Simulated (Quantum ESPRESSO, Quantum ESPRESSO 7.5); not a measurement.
**1T-VS2, 1 layer: vacuum convergence**

Aim: how far one choice must go before the vacuum level and the energy of 1T-VS2, 1 layer stand still, and what it costs.

Program: Quantum ESPRESSO 7.5. Level of theory: plane-wave DFT, PBE, SSSP efficiency pseudopotentials. Results are calculated unless marked as measured.

## 1. Starting point

The cell holds 3 atoms: 2 S and 1 V. Cell: a = 3.170 Å, b = 3.170 Å, c = 27.248 Å, α = 90.0°, β = 90.0°, γ = 120.0°. It derives from VS2. Vacuum lies along c.

## 2. Ground state: 24 Å of vacuum

The first run is the reference of the series.

c0.in

```
&control
  prefix = 'c0'
  outdir = './out'
  pseudo_dir = './pseudo'
  calculation = 'scf'
  tprnfor = .true.
/
&system
  ibrav = 0
  nat = 3
  ntyp = 2
  ecutwfc = 45
  ecutrho = 360
  occupations = 'smearing'
  smearing = 'fd'
  degauss = 0.004
  nspin = 2
  starting_magnetization(2) = 0.17
/
&electrons
  conv_thr = 1e-07
  mixing_beta = 0.4
  electron_maxstep = 120
  mixing_mode = 'local-TF'
/
ATOMIC_SPECIES
  S   32.0600  s_pbe_v1.4.uspp.F.UPF
  V   50.9415  v_pbe_v1.4.uspp.F.UPF
CELL_PARAMETERS angstrom
  3.17000000000000 0.00000000000000 0.00000000000000
  -1.58500000000000 2.74530052999667 0.00000000000000
  0.00000000000000 0.00000000000000 27.24849236826357
ATOMIC_POSITIONS crystal
  S   0.666666666667 0.333333333333 0.440391337540
  V   0.000000000000 0.000000000000 0.500000000000
  S   0.333333333333 0.666666666667 0.559608662460
K_POINTS automatic
  12 12 1 0 0 0
```

Command:

```bash
$ OMP_NUM_THREADS=1 mpirun -n 4 pw.x -nk 4 -in c0.in > c0.out
```

The program printed:

```text
Program PWSCF v.7.5 starts
[citation notice left out]

     Parallel version (MPI & OpenMP), running on       4 processor cores
     Number of MPI processes:                 4
     Threads/MPI process:                     1

     MPI processes distributed on     1 nodes
[...]
Current dimensions of program PWSCF are:
     Max number of different atomic species (ntypx) = 10
     Max number of k-points (npk) =  40000
     Max angular momentum in pseudopotentials (lmaxx) =  4
     Message from routine setup:
     using ibrav=0 with symmetry is DISCOURAGED, use correct ibrav instead

     K-points division:     npool     =       4
     Subspace diagonalization in iterative solution of the eigenvalue problem:
     a serial algorithm will be used

     G-vector sticks info
     --------------------
     sticks:   dense  smooth     PW     G-vecs:    dense   smooth      PW
     Sum         889     439    139               184451    65169   10939

     Using Slab Decomposition

     bravais-lattice index     =            0
     lattice parameter (alat)  =       5.9904  a.u.
     unit-cell volume          =    1600.2515 (a.u.)^3
     number of atoms/cell      =            3
     number of atomic types    =            2
     number of electrons       =        25.00
     number of Kohn-Sham states=           17
     kinetic-energy cutoff     =      45.0000  Ry
     charge density cutoff     =     360.0000  Ry
     scf convergence threshold =      1.0E-07
     mixing beta               =       0.4000
     number of iterations used =            8  local-TF  mixing
     Exchange-correlation=  SLA  PW   PBX  PBC
                           (   1   4   3   4   0   0   0)

     celldm(1)=   5.990432  celldm(2)=   0.000000  celldm(3)=   0.000000
     celldm(4)=   0.000000  celldm(5)=   0.000000  celldm(6)=   0.000000

     crystal axes: (cart. coord. in units of alat)
               a(1) = (   1.000000   0.000000   0.000000 )
               a(2) = (  -0.500000   0.866025   0.000000 )
               a(3) = (   0.000000   0.000000   8.595739 )

     reciprocal axes: (cart. coord. in units 2 pi/alat)
               b(1) = (  1.000000  0.577350 -0.000000 )
               b(2) = (  0.000000  1.154701  0.000000 )
               b(3) = (  0.000000 -0.000000  0.116337 )

     PseudoPot. # 1 for S  read from file:
     ./pseudo/s_pbe_v1.4.uspp.F.UPF
     Pseudo is Ultrasoft + core correction, Zval =  6.0
     Generated by new atomic code, or converted to UPF format
     Using radial grid of  907 points,  6 beta functions with:
                l(1) =   0
                l(2) =   0
                l(3) =   1
                l(4) =   1
                l(5) =   2
                l(6) =   2
     Q(r) pseudized with  8 coefficients,  rinner =    1.300   1.300   1.300
                                                       1.300   1.300

     PseudoPot. # 2 for V  read from file:
     ./pseudo/v_pbe_v1.4.uspp.F.UPF
     Pseudo is Ultrasoft + core correction, Zval = 13.0
     Generated by new atomic code, or converted to UPF format
     Using radial grid of  853 points,  6 beta functions with:
                l(1) =   0
                l(2) =   0
                l(3) =   1
                l(4) =   1
                l(5) =   2
                l(6) =   2
     Q(r) pseudized with  8 coefficients,  rinner =    1.100   1.100   1.100
                                                       1.100   1.100

     atomic species   valence    mass     pseudopotential
     S                 6.00    32.06000     S ( 1.00)
     V                13.00    50.94150     V ( 1.00)

     Starting magnetic structure
     atomic species   magnetization
     S               0.000
     V               0.170

     12 Sym. Ops., with inversion, found

   Cartesian axes

     site n.     atom                  positions (alat units)
         1        S      tau(   1) = (   0.5000000   0.2886751   3.7854890  )
         2        V      tau(   2) = (   0.0000000   0.0000000   4.2978695  )
         3        S      tau(   3) = (  -0.0000000   0.5773503   4.8102500  )

     number of k points=    19  Fermi-Dirac smearing, width (Ry)=  0.0040
                       cart. coord. in units 2pi/alat
        k(    1) = (   0.0000000   0.0000000   0.0000000), wk =   0.0069444
        k(    2) = (   0.0000000   0.0962250   0.0000000), wk =   0.0416667
        k(    3) = (   0.0000000   0.1924501   0.0000000), wk =   0.0416667
        k(    4) = (   0.0000000   0.2886751   0.0000000), wk =   0.0416667
        k(    5) = (   0.0000000   0.3849002   0.0000000), wk =   0.0416667
        k(    6) = (   0.0000000   0.4811252   0.0000000), wk =   0.0416667
        k(    7) = (   0.0000000  -0.5773503   0.0000000), wk =   0.0208333
        k(    8) = (   0.0833333   0.1443376   0.0000000), wk =   0.0416667
        k(    9) = (   0.0833333   0.2405626   0.0000000), wk =   0.0833333
        k(   10) = (   0.0833333   0.3367877   0.0000000), wk =   0.0833333
[...]
k(   19) = (   0.3333333   0.5773503   0.0000000), wk =   0.0138889

     Dense  grid:   184451 G-vectors     FFT dimensions: (  40,  40, 320)

     Smooth grid:    65169 G-vectors     FFT dimensions: (  25,  25, 225)

     Estimated max dynamical RAM per process >     362.64 MB

     Estimated total dynamical RAM >       1.15 GB
     Generating pointlists ...
     new r_m :   0.3184 (alat units)  1.9075 (a.u.) for type    1
     new r_m :   0.3184 (alat units)  1.9075 (a.u.) for type    2

     Initial potential from superposition of free atoms

     starting charge      24.9987, renormalised to      25.0000

     negative rho (up, down):  6.057E-04 4.261E-04
     Starting wfcs are   18 randomized atomic wfcs

     total cpu time spent up to now is        1.8 secs

     per-process dynamical memory:   149.1 Mb

     Self-consistent Calculation

     iteration #  1     ecut=    45.00 Ry     beta= 0.40
     Davidson diagonalization with overlap
     ethr =  1.00E-02,  avg # of iterations =  2.0

     Threshold (ethr) on eigenvalues was too large:
     Diagonalizing with lowered threshold

     Davidson diagonalization with overlap
     ethr =  4.60E-04,  avg # of iterations =  2.1

     negative rho (up, down):  3.686E-04 4.334E-04

     total cpu time spent up to now is        6.8 secs

     total energy              =    -193.43676489 Ry
     estimated scf accuracy    <       0.13852387 Ry

     total magnetization       =     0.91 Bohr mag/cell
     absolute magnetization    =     1.47 Bohr mag/cell

[...]
absolute magnetization    =     0.87 Bohr mag/cell

     iteration #  7     ecut=    45.00 Ry     beta= 0.40
[...]
negative rho (up, down):  3.029E-04 5.188E-04

[...]
total energy              =    -193.44005859 Ry
     estimated scf accuracy    <       0.00147646 Ry

     total magnetization       =     0.57 Bohr mag/cell
     absolute magnetization    =     0.80 Bohr mag/cell

     iteration #  8     ecut=    45.00 Ry     beta= 0.40
[...]
negative rho (up, down):  1.170E-03 1.458E-03

[...]
total energy              =    -193.44025383 Ry
     estimated scf accuracy    <       0.00066259 Ry

     total magnetization       =     0.49 Bohr mag/cell
     absolute magnetization    =     0.70 Bohr mag/cell

     iteration #  9     ecut=    45.00 Ry     beta= 0.40
[...]
negative rho (up, down):  3.211E-03 3.407E-03

[...]
total energy              =    -193.44018740 Ry
     estimated scf accuracy    <       0.00036752 Ry

     total magnetization       =     0.46 Bohr mag/cell
     absolute magnetization    =     0.66 Bohr mag/cell

     iteration # 10     ecut=    45.00 Ry     beta= 0.40
[...]
negative rho (up, down):  3.250E-03 3.404E-03

[...]
total energy              =    -193.44027208 Ry
     estimated scf accuracy    <       0.00024127 Ry

     total magnetization       =     0.40 Bohr mag/cell
     absolute magnetization    =     0.59 Bohr mag/cell

     iteration # 11     ecut=    45.00 Ry     beta= 0.40
[...]
negative rho (up, down):  1.813E-03 1.947E-03

[...]
total energy              =    -193.44012814 Ry
     estimated scf accuracy    <       0.00014199 Ry

     total magnetization       =     0.39 Bohr mag/cell
     absolute magnetization    =     0.57 Bohr mag/cell

     iteration # 12     ecut=    45.00 Ry     beta= 0.40
[...]
negative rho (up, down):  8.709E-04 1.024E-03

[...]
total energy              =    -193.44018786 Ry
     estimated scf accuracy    <       0.00008948 Ry

     total magnetization       =     0.36 Bohr mag/cell
     absolute magnetization    =     0.52 Bohr mag/cell

     iteration # 13     ecut=    45.00 Ry     beta= 0.40
[...]
negative rho (up, down):  7.205E-04 8.797E-04

[...]
total energy              =    -193.44021899 Ry
     estimated scf accuracy    <       0.00000314 Ry

     total magnetization       =     0.38 Bohr mag/cell
     absolute magnetization    =     0.54 Bohr mag/cell

     iteration # 14     ecut=    45.00 Ry     beta= 0.40
[...]
negative rho (up, down):  6.122E-04 7.705E-04

[...]
total energy              =    -193.44021721 Ry
     estimated scf accuracy    <       0.00001081 Ry

     total magnetization       =     0.38 Bohr mag/cell
     absolute magnetization    =     0.56 Bohr mag/cell

     iteration # 15     ecut=    45.00 Ry     beta= 0.40
[...]
negative rho (up, down):  5.490E-04 7.144E-04

[...]
total energy              =    -193.44022285 Ry
     estimated scf accuracy    <       0.00000333 Ry

     total magnetization       =     0.38 Bohr mag/cell
     absolute magnetization    =     0.55 Bohr mag/cell

     iteration # 16     ecut=    45.00 Ry     beta= 0.40
[...]
negative rho (up, down):  5.502E-04 7.193E-04

[...]
total energy              =    -193.44022745 Ry
     estimated scf accuracy    <       0.00000101 Ry

     total magnetization       =     0.39 Bohr mag/cell
     absolute magnetization    =     0.57 Bohr mag/cell

     iteration # 17     ecut=    45.00 Ry     beta= 0.40
[...]
negative rho (up, down):  5.427E-04 7.211E-04

[...]
total energy              =    -193.44022314 Ry
     estimated scf accuracy    <       0.00000163 Ry

     total magnetization       =     0.40 Bohr mag/cell
     absolute magnetization    =     0.58 Bohr mag/cell

     iteration # 18     ecut=    45.00 Ry     beta= 0.40
[...]
negative rho (up, down):  5.458E-04 7.375E-04

[...]
total energy              =    -193.44021402 Ry
     estimated scf accuracy    <       0.00000047 Ry

     total magnetization       =     0.42 Bohr mag/cell
     absolute magnetization    =     0.60 Bohr mag/cell

     iteration # 19     ecut=    45.00 Ry     beta= 0.40
[...]
negative rho (up, down):  5.500E-04 7.412E-04

     Magnetic moment per site  (integrated on atomic sphere of radius R)
     atom   1 (R=0.318)  charge=  4.1458  magn= -0.0366
     atom   2 (R=0.318)  charge= 10.7907  magn=  0.4496
     atom   3 (R=0.318)  charge=  4.1458  magn= -0.0366

[...]
End of self-consistent calculation

 ------ SPIN UP ------------

          k = 0.0000 0.0000 0.0000 (  8149 PWs)   bands (ev):

   -67.3450 -41.1292 -41.1292 -41.1026 -16.3160 -15.4930  -7.5921  -4.7230
    -4.3627  -4.3627  -2.6792  -2.4513  -2.4513  -1.5575  -1.5575   0.5784
     0.5784

          k = 0.0000 0.0962 0.0000 (  8187 PWs)   bands (ev):

   -67.3440 -41.1382 -41.1313 -41.1010 -16.2174 -15.4276  -7.4768  -5.0672
    -4.3359  -4.1417  -2.9343  -2.6628  -2.6092  -1.6256  -1.4237   0.2464
     0.5141

          k = 0.0000 0.1925 0.0000 (  8219 PWs)   bands (ev):

   -67.3413 -41.1629 -41.1372 -41.0965 -15.9322 -15.2400  -7.1473  -5.5875
    -4.2961  -4.1775  -3.8527  -3.0036  -2.6988  -1.6354  -1.2889  -0.2445
     0.4044

          k = 0.0000 0.2887 0.0000 (  8211 PWs)   bands (ev):

   -67.3377 -41.1964 -41.1452 -41.0905 -15.4964 -14.9586  -6.6736  -6.1188
    -5.3885  -4.3502  -4.1436  -3.1902  -2.9224  -1.5555  -1.3086  -0.2483
     0.3591

          k = 0.0000 0.3849 0.0000 (  8173 PWs)   bands (ev):

   -67.3340 -41.2298 -41.1531 -41.0844 -14.9876 -14.6357  -6.8574  -6.4884
    -6.0383  -4.5315  -4.5163  -3.1876  -3.1588  -1.3925  -1.3564   0.1466
     0.3679

          k = 0.0000 0.4811 0.0000 (  8137 PWs)   bands (ev):

   -67.3313 -41.2541 -41.1590 -41.0799 -14.5610 -14.3436  -7.6973  -6.9178
    -5.7443  -4.7199  -4.6711  -3.3110  -3.1366  -1.4414  -1.1375   0.3838
     0.5817

[...]
the Fermi energy is    -2.3202 ev

!    total energy              =    -193.44023884 Ry
     estimated scf accuracy    <       0.00000006 Ry
     smearing contrib. (-TS)   =      -0.00152002 Ry
     internal energy E=F+TS    =    -193.43871883 Ry

     The total energy is F=E-TS. E is the sum of the following terms:
     one-electron contribution =   -1613.16808021 Ry
     hartree contribution      =     805.49939247 Ry
     xc contribution           =     -36.33364394 Ry
     ewald contribution        =     650.56361285 Ry

     total magnetization       =     0.45 Bohr mag/cell
     absolute magnetization    =     0.65 Bohr mag/cell

     convergence has been achieved in  19 iterations

     negative rho (up, down):  5.500E-04 7.412E-04

     Forces acting on atoms (cartesian axes, Ry/au):

     atom    1 type  1   force =     0.00000000    0.00000000    0.07306909
     atom    2 type  2   force =     0.00000000    0.00000000    0.00000000
     atom    3 type  1   force =     0.00000000    0.00000000   -0.07306909

     Total force =     0.103335     Total SCF correction =     0.000404

[...]
=------------------------------------------------------------------------------=
   JOB DONE.
=------------------------------------------------------------------------------=
```

Elapsed: 63 s, on 4 MPI ranks of Arm Neoverse V2, shared host; peak memory 1.2 GiB.

Read from the output:

* free energy: -2631.8885 eV
* energy at zero smearing: -2631.8782 eV
* Fermi energy: -2.320 eV
* magnetization: 0.45 μB
* absolute magnetization: 0.65 μB
* site moments: -0.0366, 0.4496, -0.0366 μB

The program's own clock; routines nest. Time by routine:

```csv
routine,wall time (s),calls
PWSCF,62.2,1
electrons,59.43,1
c_bands,26.29,20
cegterg,23.57,200
h_psi,18.34,656
fftw,16.29,20328
vloc_psi,15.16,656
sum_band,13.8,20
v_of_rho,7.31,20
mix_rho,6.28,20
newd,5.89,20
fft,3.58,515
ffts,2.98,2216
calbec,2.23,896
```

The run needed 19 iterations to bring the estimated error under 1e-07 Ry; the largest force on any atom, held or free, is 1.88 eV/Å, so this geometry is far from relaxed and its levels are not those of the real material. The cell keeps a moment of 0.5 μB.

## 3. Potential by pp.x

The vacuum level is read from the electrostatic potential (plot_num = 11), averaged over planes.

c0.pot.in

```
&inputpp
  prefix = 'c0'
  outdir = './out'
  filplot = 'c0.pot.dat'
  plot_num = 11
/
```

Command:

```bash
$ OMP_NUM_THREADS=1 mpirun -n 4 pp.x -in c0.pot.in > c0.pot.out
```

The program printed:

```text
[banner, memory and clock lines left out]
Program POST-PROC v.7.5 starts

          URL

     ./out/c0.save/

     IMPORTANT: XC functional enforced from input :
     Exchange-correlation= PBE
                           (   1   4   3   4   0   0   0)
     Any further DFT definition will be discarded
     Please, verify this is what you really want

     negative rho (up, down):  5.500E-04 7.412E-04

     Calling punch_plot, plot_num =  11
     Writing data to file  c0.pot.dat
     Message from routine chdens:
     namelist plot not found or invalid, exiting
```

It took 1.3 s on 4 MPI ranks; peak memory 0.18 GiB.

Read from the output:

| Quantity | Value |
| --- | --- |
| potential in the middle of the vacuum, over the Fermi level | 5.519 eV |

Electrostatic potential energy of an electron; zero at the Fermi level. Table of potential energy, planar mean by z:

z (Å), potential energy, planar mean (eV) and a bar from the least value:
```
        0        5.5 ##############################
        1        5.5 ##############################
        2        5.5 ##############################
        3        5.5 ##############################
        4        5.5 ##############################
        5        5.5 ##############################
        6        5.5 ##############################
        7        5.5 ##############################
        8        5.5 ##############################
        9        5.5 ##############################
       10        5.4 ##############################
       11        3.4 ###########################
       12      -13.3 
       13       -5.6 ############
       14      -10.6 ####
       15      -11.2 ###
       16        0.8 #######################
       17        5.3 ##############################
       18        5.5 ##############################
       19        5.5 ##############################
       20        5.5 ##############################
       21        5.5 ##############################
       22        5.5 ##############################
       23        5.5 ##############################
       24        5.5 ##############################
       25        5.5 ##############################
       26        5.5 ##############################
       27        5.5 ##############################
```

Inside the slab this potential holds the local part of the pseudopotentials, which can be repulsive at the nuclei; only its value in the vacuum has a meaning of its own.

(Part 1 of 3 ends here.)

[Logs are printed without paths, hosts, clocks, repeated set-up lines and the standing remarks that a program may print on its own settings, such as how far it seeks lower states.]

[Hosts, paths, dates, database ids (printed as entryN), source tags and the programs' standing remarks are cut or masked in the printed files.]

[Maps of the electrostatic potential energy from the unnamed code leave out the sawtooth potential of an applied field or a dipole correction, so their vacuum need not be flat; planar profiles and work functions include it.]
